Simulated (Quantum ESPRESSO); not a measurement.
# bismuthene, 1 layer: a series in biaxial strain, part 4 of 6

What law, if any, do the results for bismuthene, 1 layer follow against biaxial strain?

Quantum ESPRESSO 7.5; plane-wave DFT, PBE, GBRV ultrasoft pseudopotentials.

So far. Step 2 (Variable-cell relaxation of the reference):  The last row is no step: it is a fresh SCF in the final cell with a new plane-wave basis, -0 meV from the row before. Step 3 (Relaxation with pw.x, -4 %): The relaxation lowers the energy by 11 meV an atom.

## Step 6: Bands along a path, -4 %

Bands along a path place the edges.

The input, m0.bands.in:

```
&control
  prefix = 'm0.bands'
  outdir = './out'
  pseudo_dir = './pseudo'
  calculation = 'bands'
/
&system
  ibrav = 0
  nat = 2
  ntyp = 1
  ecutwfc = 40
  ecutrho = 200
  occupations = 'smearing'
  smearing = 'fd'
  degauss = 0.002
  nbnd = 21
/
&electrons
  conv_thr = 1e-07
  mixing_beta = 0.4
  electron_maxstep = 120
  mixing_mode = 'plain'
/
ATOMIC_SPECIES
  Bi  208.9804  bi_pbe_v1.uspp.F.UPF
CELL_PARAMETERS angstrom
  4.16484757920000 0.00000000000000 0.00000000000000
  -2.08242379008000 3.60686380704000 0.00000000000000
  0.00000000000000 0.00000000000000 16.74000000000000
ATOMIC_POSITIONS crystal
  Bi  0.666666666700 0.333333333300 0.446283018300
  Bi  0.333333333300 0.666666666700 0.553716981700
K_POINTS crystal_b
4
  0.0000000000 0.0000000000 0.0000000000 12
  0.5000000000 0.0000000000 0.0000000000 12
  0.3333333333 0.3333333333 0.0000000000 12
  0.0000000000 0.0000000000 0.0000000000 1
```

The run is started by

```
$ cp -r out/m0.scf.save out/m0.bands.save
$ cp out/m0.scf.xml out/m0.bands.xml
$ OMP_NUM_THREADS=1 mpirun -n 4 pw.x -nk 4 -in m0.bands.in > m0.bands.out
```

The program printed:

```text
[banner, memory and clock lines left out]
Program PWSCF v.7.5 starts

          URL

     Atomic positions and unit cell read from directory:
     ./out/m0.bands.save/

     Message from routine setup:
     using ibrav=0 with symmetry is DISCOURAGED, use correct ibrav instead

     G-vector sticks info

     bravais-lattice index     =            0
     lattice parameter (alat)  =       7.8704  a.u.
     unit-cell volume          =    1696.9964 (a.u.)^3
     number of atoms/cell      =            2
     number of atomic types    =            1
     number of electrons       =        30.00
     number of Kohn-Sham states=           21
     kinetic-energy cutoff     =      40.0000  Ry
     charge density cutoff     =     200.0000  Ry
     Exchange-correlation= SLA  PW   PBE  PBE
                           (   1   4   3   4   0   0   0)

     celldm(1)=   7.870421  celldm(2)=   0.000000  celldm(3)=   0.000000
     celldm(4)=   0.000000  celldm(5)=   0.000000  celldm(6)=   0.000000

     crystal axes: (cart. coord. in units of alat)
               a(1) = (   1.000000   0.000000   0.000000 )
               a(2) = (  -0.500000   0.866025   0.000000 )
               a(3) = (   0.000000   0.000000   4.019355 )

     reciprocal axes: (cart. coord. in units 2 pi/alat)
               b(1) = (  1.000000  0.577350 -0.000000 )
               b(2) = (  0.000000  1.154701  0.000000 )
               b(3) = (  0.000000 -0.000000  0.248796 )

     PseudoPot. # 1 for Bi read from file:
     ./pseudo/bi_pbe_v1.uspp.F.UPF
     Pseudo is Ultrasoft + core correction, Zval = 15.0
     Generated by new atomic code, or converted to UPF format
     Using radial grid of  899 points,  6 beta functions with:
                l(1) =   0
                l(2) =   0
                l(3) =   1
                l(4) =   1
                l(5) =   2
                l(6) =   2
     Q(r) pseudized with  6 coefficients,  rinner =    1.000   1.000   1.000
                                                       1.000   1.000

     atomic species   valence    mass     pseudopotential
     Bi               15.00   208.98040     Bi( 1.00)

     12 Sym. Ops., with inversion, found

   Cartesian axes

     site n.     atom                  positions (alat units)
         1        Bi     tau(   1) = (   0.5000000   0.2886751   1.7937698  )
         2        Bi     tau(   2) = (  -0.0000000   0.5773503   2.2255850  )

     number of k points=    37  Fermi-Dirac smearing, width (Ry)=  0.0020
                       cart. coord. in units 2pi/alat
        k(    1) = (   0.0000000   0.0000000   0.0000000), wk =   0.0540541
        k(    2) = (   0.0416667   0.0240563   0.0000000), wk =   0.0540541
        k(    3) = (   0.0833333   0.0481125   0.0000000), wk =   0.0540541
        k(    4) = (   0.1250000   0.0721688   0.0000000), wk =   0.0540541
        k(    5) = (   0.1666667   0.0962250   0.0000000), wk =   0.0540541
        k(    6) = (   0.2083333   0.1202813   0.0000000), wk =   0.0540541
        k(    7) = (   0.2500000   0.1443376   0.0000000), wk =   0.0540541
        k(    8) = (   0.2916667   0.1683938   0.0000000), wk =   0.0540541
        k(    9) = (   0.3333333   0.1924501   0.0000000), wk =   0.0540541
        k(   10) = (   0.3750000   0.2165064   0.0000000), wk =   0.0540541
        k(   11) = (   0.4166667   0.2405626   0.0000000), wk =   0.0540541
        k(   12) = (   0.4583333   0.2646189   0.0000000), wk =   0.0540541
        k(   13) = (   0.5000000   0.2886751   0.0000000), wk =   0.0540541
        k(   14) = (   0.4861111   0.3127314   0.0000000), wk =   0.0540541
        k(   15) = (   0.4722222   0.3367877   0.0000000), wk =   0.0540541
        k(   16) = (   0.4583333   0.3608439   0.0000000), wk =   0.0540541
        k(   17) = (   0.4444444   0.3849002   0.0000000), wk =   0.0540541
        k(   18) = (   0.4305556   0.4089564   0.0000000), wk =   0.0540541
        k(   19) = (   0.4166667   0.4330127   0.0000000), wk =   0.0540541
        k(   20) = (   0.4027778   0.4570690   0.0000000), wk =   0.0540541
        k(   21) = (   0.3888889   0.4811252   0.0000000), wk =   0.0540541
        k(   22) = (   0.3750000   0.5051815   0.0000000), wk =   0.0540541
        k(   23) = (   0.3611111   0.5292377   0.0000000), wk =   0.0540541
        k(   24) = (   0.3472222   0.5532940   0.0000000), wk =   0.0540541
        k(   25) = (   0.3333333   0.5773503   0.0000000), wk =   0.0540541
        k(   26) = (   0.3055556   0.5292377   0.0000000), wk =   0.0540541
        k(   27) = (   0.2777778   0.4811252   0.0000000), wk =   0.0540541
        k(   28) = (   0.2500000   0.4330127   0.0000000), wk =   0.0540541
        k(   29) = (   0.2222222   0.3849002   0.0000000), wk =   0.0540541
        k(   30) = (   0.1944444   0.3367877   0.0000000), wk =   0.0540541
        k(   31) = (   0.1666667   0.2886751   0.0000000), wk =   0.0540541
        k(   32) = (   0.1388889   0.2405626   0.0000000), wk =   0.0540541
        k(   33) = (   0.1111111   0.1924501   0.0000000), wk =   0.0540541
        k(   34) = (   0.0833333   0.1443376   0.0000000), wk =   0.0540541
        k(   35) = (   0.0555556   0.0962250   0.0000000), wk =   0.0540541
        k(   36) = (   0.0277778   0.0481125   0.0000000), wk =   0.0540541
        k(   37) = (   0.0000000   0.0000000   0.0000000), wk =   0.0540541

     Dense  grid:    81041 G-vectors     FFT dimensions: (  36,  36, 144)

     Smooth grid:    57931 G-vectors     FFT dimensions: (  32,  32, 128)

     Check: negative core charge=   -0.000006

     The potential is recalculated from file :
     ./out/m0.bands.save/charge-density

     negative rho (up, down):  9.606E-02 0.000E+00
     Starting wfcs are   18 randomized atomic wfcs +    3 random wfcs

     Band Structure Calculation
     Davidson diagonalization with overlap

     ethr =  3.33E-10,  avg # of iterations = 44.0

     End of band structure calculation

          k = 0.0000 0.0000 0.0000 (  7197 PWs)   bands (ev):

   -22.8896 -22.8896 -22.7464 -22.7464 -22.7351 -22.5559 -22.5559 -22.5323
   -22.4281 -22.4281 -12.8845  -8.8089  -1.3771   0.1676   0.1676   0.7231
     2.6619   2.6619   3.2935   3.5520   4.5279

          k = 0.0417 0.0241 0.0000 (  7189 PWs)   bands (ev):

   -22.8893 -22.8881 -22.7463 -22.7453 -22.7343 -22.5565 -22.5561 -22.5327
   -22.4302 -22.4282 -12.8668  -8.8102  -1.3672  -0.2006   0.1193   1.0476
     2.5377   2.6989   3.3296   3.5851   4.5820

          k = 0.0833 0.0481 0.0000 (  7203 PWs)   bands (ev):

   -22.8884 -22.8838 -22.7466 -22.7421 -22.7317 -22.5583 -22.5567 -22.5336
   -22.4366 -22.4284 -12.8140  -8.8153  -1.3396  -0.7586  -0.0124   1.4263
     2.3082   2.7947   3.4093   3.6836   4.6969

[...]
-22.8809 -22.8391 -22.7524 -22.7110 -22.7006 -22.5767 -22.5689 -22.5390
   -22.4976 -22.4307 -12.2736  -8.9721  -2.7328  -1.2876  -0.8343   0.7042
     2.7583   3.1505   4.0276   4.1742   5.2306

          k = 0.2917 0.1684 0.0000 (  7234 PWs)   bands (ev):

   -22.8787 -22.8224 -22.7541 -22.6997 -22.6888 -22.5839 -22.5763 -22.5396
   -22.5187 -22.4314 -12.0686  -9.0800  -3.0584  -1.4023  -1.0209   0.6227
     2.6930   3.1620   4.2438   4.3103   5.2818

          k = 0.3333 0.1925 0.0000 (  7236 PWs)   bands (ev):

   -22.8766 -22.8047 -22.7552 -22.6877 -22.6762 -22.5923 -22.5861 -22.5418
   -22.5385 -22.4321 -11.8456  -9.2236  -3.2971  -1.5811  -1.1807   0.6630
     2.5269   3.1516   4.4737   4.5133   5.2567

          k = 0.3750 0.2165 0.0000 (  7252 PWs)   bands (ev):

   -22.8749 -22.7876 -22.7547 -22.6751 -22.6634 -22.6016 -22.5982 -22.5612
   -22.5398 -22.4327 -11.6156  -9.3956  -3.4522  -1.7858  -1.3090   0.7945
     2.3088   3.1306   4.6282   4.7748   5.2842

          k = 0.4167 0.2406 0.0000 (  7268 PWs)   bands (ev):

   -22.8736 -22.7752 -22.7498 -22.6625 -22.6513 -22.6117 -22.6112 -22.5792
   -22.5398 -22.4332 -11.3976  -9.5761  -3.5369  -1.9734  -1.4027   0.9810
     2.0724   3.1087   4.6076   5.1069   5.4941

          k = 0.4583 0.2646 0.0000 (  7274 PWs)   bands (ev):

   -22.8727 -22.7703 -22.7407 -22.6505 -22.6436 -22.6222 -22.6192 -22.5941
   -22.5398 -22.4335 -11.2274  -9.7261  -3.5725  -2.1057  -1.4596   1.1837
     1.8463   3.0929   4.5396   5.4667   5.8018

          k = 0.5000 0.2887 0.0000 (  7262 PWs)   bands (ev):

   -22.8724 -22.7693 -22.7359 -22.6431 -22.6430 -22.6289 -22.6181 -22.6019
   -22.5398 -22.4335 -11.1595  -9.7878  -3.5811  -2.1537  -1.4788   1.3030
     1.7204   3.0871   4.5099   5.7204   5.9703

          k = 0.4861 0.3127 0.0000 (  7270 PWs)   bands (ev):

   -22.8724 -22.7687 -22.7354 -22.6443 -22.6442 -22.6280 -22.6171 -22.6019
   -22.5401 -22.4337 -11.1538  -9.7911  -3.5777  -2.1522  -1.5193   1.3545
     1.7172   3.0477   4.5233   5.7509   5.9776

          k = 0.4722 0.3368 0.0000 (  7278 PWs)   bands (ev):

   -22.8724 -22.7671 -22.7341 -22.6475 -22.6472 -22.6260 -22.6143 -22.6020
   -22.5409 -22.4344 -11.1370  -9.8010  -3.5679  -2.1480  -1.6303   1.4974
     1.7054   2.9423   4.5646   5.8290   5.9997

          k = 0.4583 0.3608 0.0000 (  7270 PWs)   bands (ev):

   -22.8724 -22.7643 -22.7318 -22.6517 -22.6513 -22.6242 -22.6106 -22.6019
   -22.5423 -22.4352 -11.1089  -9.8180  -3.5526  -2.1420  -1.7872   1.6789
     1.7043   2.8027   4.6362   5.9270   6.0370

          k = 0.4444 0.3849 0.0000 (  7286 PWs)   bands (ev):

   -22.8724 -22.7606 -22.7286 -22.6563 -22.6559 -22.6232 -22.6065 -22.6014
   -22.5443 -22.4364 -11.0699  -9.8426  -3.5337  -2.1357  -1.9638   1.6277
     1.9445   2.6653   4.7419   6.0252   6.0900

          k = 0.4306 0.4090 0.0000 (  7270 PWs)   bands (ev):

   -22.8723 -22.7558 -22.7245 -22.6612 -22.6607 -22.6236 -22.6022 -22.6003
   -22.5468 -22.4377 -11.0201  -9.8756  -3.5143  -2.1385  -2.1309   1.5422
     2.1904   2.5607   4.8862   6.1189   6.1601

          k = 0.4167 0.4330 0.0000 (  7288 PWs)   bands (ev):

   -22.8722 -22.7502 -22.7198 -22.6662 -22.6656 -22.6258 -22.5985 -22.5979
   -22.5496 -22.4392 -10.9598  -9.9179  -3.4985  -2.2937  -2.1306   1.4230
     2.4185   2.5041   5.0722   6.2112   6.2493

          k = 0.4028 0.4571 0.0000 (  7292 PWs)   bands (ev):

   -22.8721 -22.7436 -22.7144 -22.6714 -22.6703 -22.6295 -22.5963 -22.5937
   -22.5529 -22.4406 -10.8893  -9.9704  -3.4917  -2.4151  -2.1377   1.2842
     2.4930   2.6101   5.2963   6.3060   6.3534

          k = 0.3889 0.4811 0.0000 (  7286 PWs)   bands (ev):

   -22.8720 -22.7364 -22.7087 -22.6767 -22.6744 -22.6345 -22.5938 -22.5895
   -22.5567 -22.4419 -10.8091 -10.0338  -3.4980  -2.4925  -2.1558   1.1457
     2.5165   2.7530   5.5406   6.2858   6.4050

          k = 0.3750 0.5052 0.0000 (  7272 PWs)   bands (ev):

   -22.8719 -22.7284 -22.7034 -22.6820 -22.6771 -22.6408 -22.5913 -22.5854
   -22.5607 -22.4429 -10.7198 -10.1088  -3.5170  -2.5220  -2.1880   1.0242
     2.5644   2.8408   5.7536   6.2243   6.5066

          k = 0.3611 0.5292 0.0000 (  7288 PWs)   bands (ev):

   -22.8718 -22.7200 -22.7003 -22.6876 -22.6769 -22.6481 -22.5889 -22.5815
   -22.5651 -22.4438 -10.6220 -10.1956  -3.5422  -2.5077  -2.2364   0.9315
     2.6291   2.8731   5.8440   6.2866   6.6026

          k = 0.3472 0.5533 0.0000 (  7310 PWs)   bands (ev):

   -22.8717 -22.7113 -22.7005 -22.6933 -22.6724 -22.6562 -22.5870 -22.5777
   -22.5698 -22.4443 -10.5165 -10.2943  -3.5638  -2.4580  -2.3016   0.8743
     2.7051   2.8532   5.8393   6.4409   6.6617

          k = 0.3333 0.5774 0.0000 (  7290 PWs)   bands (ev):

   -22.8717 -22.7055 -22.6994 -22.6994 -22.6647 -22.6647 -22.5859 -22.5740
   -22.5740 -22.4444 -10.4042 -10.4042  -3.5725  -2.3818  -2.3818   0.8552
     2.7880   2.7880   5.8302   6.5984   6.5984

          k = 0.3056 0.5292 0.0000 (  7294 PWs)   bands (ev):

   -22.8719 -22.7136 -22.7118 -22.6817 -22.6808 -22.6449 -22.5926 -22.5759
   -22.5672 -22.4438 -10.6541 -10.1638  -3.5287  -2.5715  -2.1776   0.9266
     2.5588   2.9582   5.8613   6.1735   6.6497

          k = 0.2778 0.4811 0.0000 (  7268 PWs)   bands (ev):

   -22.8723 -22.7320 -22.7193 -22.6959 -22.6606 -22.6218 -22.6065 -22.5729
   -22.5609 -22.4422 -10.9341  -9.9114  -3.3871  -2.7633  -1.9352   1.1195
     2.2631   3.1049   5.7207   5.7879   6.4118

          k = 0.2500 0.4330 0.0000 (  7256 PWs)   bands (ev):

   -22.8733 -22.7541 -22.7262 -22.7064 -22.6409 -22.6230 -22.5968 -22.5698
   -22.5553 -22.4399 -11.2302  -9.6605  -3.1472  -2.9120  -1.6836   1.3966
     1.9657   3.1908   5.3209   5.4322   6.2270

          k = 0.2222 0.3849 0.0000 (  7236 PWs)   bands (ev):

   -22.8747 -22.7777 -22.7320 -22.7145 -22.6408 -22.6224 -22.5710 -22.5670
   -22.5501 -22.4375 -11.5281  -9.4263  -2.9799  -2.8187  -1.4513   1.7146
     1.7175   3.1929   4.9784   5.0208   5.8865

          k = 0.1944 0.3368 0.0000 (  7234 PWs)   bands (ev):

   -22.8767 -22.8011 -22.7367 -22.7210 -22.6593 -22.6059 -22.5645 -22.5499
   -22.5405 -22.4351 -11.8149  -9.2238  -2.9388  -2.4168  -1.2673   1.5461
     2.0293   3.1311   4.6377   4.6880   5.6014

          k = 0.1667 0.2887 0.0000 (  7238 PWs)   bands (ev):

   -22.8790 -22.8229 -22.7403 -22.7263 -22.6776 -22.5916 -22.5624 -22.5442
   -22.5167 -22.4330 -12.0802  -9.0637  -2.7715  -1.9637  -1.1511   1.4823
     2.2449   3.0750   4.2994   4.4502   5.3789

          k = 0.1389 0.2406 0.0000 (  7236 PWs)   bands (ev):

   -22.8815 -22.8424 -22.7428 -22.7308 -22.6948 -22.5798 -22.5606 -22.5409
   -22.4926 -22.4313 -12.3157  -8.9497  -2.4732  -1.5098  -1.0790   1.5247
     2.2719   3.0827   4.0103   4.2666   5.1996

          k = 0.1111 0.1925 0.0000 (  7208 PWs)   bands (ev):

   -22.8840 -22.8589 -22.7444 -22.7346 -22.7099 -22.5705 -22.5590 -22.5381
   -22.4709 -22.4300 -12.5154  -8.8774  -2.0517  -1.2745  -0.8446   1.6597
     2.1408   3.0797   3.7717   4.1093   5.0379

          k = 0.0833 0.1443 0.0000 (  7214 PWs)   bands (ev):

   -22.8863 -22.8722 -22.7455 -22.7381 -22.7220 -22.5637 -22.5577 -22.5359
   -22.4530 -22.4291 -12.6748  -8.8372  -1.5249  -1.2835  -0.4400   1.8795
     1.9138   2.9925   3.5828   3.9241   4.8837

          k = 0.0556 0.0962 0.0000 (  7208 PWs)   bands (ev):

   -22.8881 -22.8818 -22.7461 -22.7417 -22.7301 -22.5593 -22.5568 -22.5340
   -22.4394 -22.4285 -12.7907  -8.8181  -1.3283  -0.9202  -0.1038   1.5805
     2.1786   2.8445   3.4407   3.7291   4.7356

          k = 0.0278 0.0481 0.0000 (  7187 PWs)   bands (ev):

   -22.8892 -22.8876 -22.7463 -22.7450 -22.7340 -22.5567 -22.5562 -22.5328
   -22.4309 -22.4282 -12.8610  -8.8107  -1.3640  -0.2825   0.1009   1.1173
     2.4998   2.7121   3.3400   3.5962   4.5976

          k = 0.0000 0.0000 0.0000 (  7197 PWs)   bands (ev):

   -22.8896 -22.8896 -22.7464 -22.7464 -22.7351 -22.5559 -22.5559 -22.5323
   -22.4281 -22.4281 -12.8845  -8.8089  -1.3771   0.1676   0.1676   0.7231
     2.6619   2.6619   3.2935   3.5520   4.5279

     XML data file, pseudopotentials, collected wavefunctions

                                        0.00s GPU  (     380 calls)
```

Elapsed: 16 s, on 4 MPI ranks of Arm Neoverse V1, shared host; peak memory 0.33 GiB.

This step gave:

```
conduction bottom, on the run's zero : 0.6227 eV
gap by band count                    : 0.4550 eV
```

Band numbers count within the set of bands kept for display. Electronic bands along the path, in eV, zero at the highest filled level of the SCF mesh; v1 is the highest filled band, c1 the lowest empty one:

```
  point     v3     v2     v1    c1    c2    c3    c4
      Γ  -1.54   0.00   0.00  0.56  2.49  2.49  3.13
halfway  -2.90  -1.46  -1.00  0.54  2.59  2.98  3.86
      M  -3.75  -2.32  -1.65  1.14  1.55  2.92  4.34
halfway  -3.67  -2.46  -2.30  1.26  2.25  2.34  4.90
      K  -3.74  -2.55  -2.55  0.69  2.62  2.62  5.66
halfway  -2.94  -2.13  -1.32  1.31  2.08  2.91  4.13
      Γ  -1.54   0.00   0.00  0.56  2.49  2.49  3.13
```

The electronic bands as a text plot (rows in eV, shown from -3.7 to 4.4 only):

```
    4.2 |+          ++++     ++                     ++++        +
    3.9 |      +++++                                  ++++++
    3.5 |+++++++++                                      +++++++++
    3.2 |++++                                 ++++          +++++
    2.8 |    +++++++++++++++++++      +++ ++++    ++++++++++++
    2.5 |++++  +++++++++        ++++++++++++                  +++
    2.2 |   +++         +         +++       ++      ++++    ++++
    1.8 |                ++++    +            ++  ++    ++++
    1.5 |                    ++++++             ++++  ++++  ++
    1.2 |   +++++          ++++    ++         ++    ++
    0.8 | ++     +       ++          +++++++++                ++
    0.5 |+        +++++++                                       +
    0.1 |*                                                      *
   -0.2 | *****                                             ****
   -0.5 |      **                                         **  **
   -0.9 |   *    ***                                    **
   -1.2 |           ****                            ****    **
   -1.6 |*************  *******                 ****  ***********
   -1.9 |      **     ***      **             **
   -2.2 |                **************   ****      **  **
   -2.6 |        *                 *******        **  **
   -2.9 |         **                      ****  **  **
   -3.2 |           **                        ******
   -3.6 |             ************************
         Γ                   M           K                      Γ
```

Along this path the valence top lies at Γ and the conduction bottom between Γ and M.

[end of part 4 of 6]

[Logs are printed without paths, hosts, clocks, repeated set-up lines and the standing remarks that a program may print on its own settings, such as how far it seeks lower states.]

[Hosts, paths, dates, database ids (printed as entryN), source tags and the programs' standing remarks are cut or masked in the printed files.]

[Maps of the electrostatic potential energy from the unnamed code leave out the sawtooth potential of an applied field or a dipole correction, so their vacuum need not be flat; planar profiles and work functions include it.]
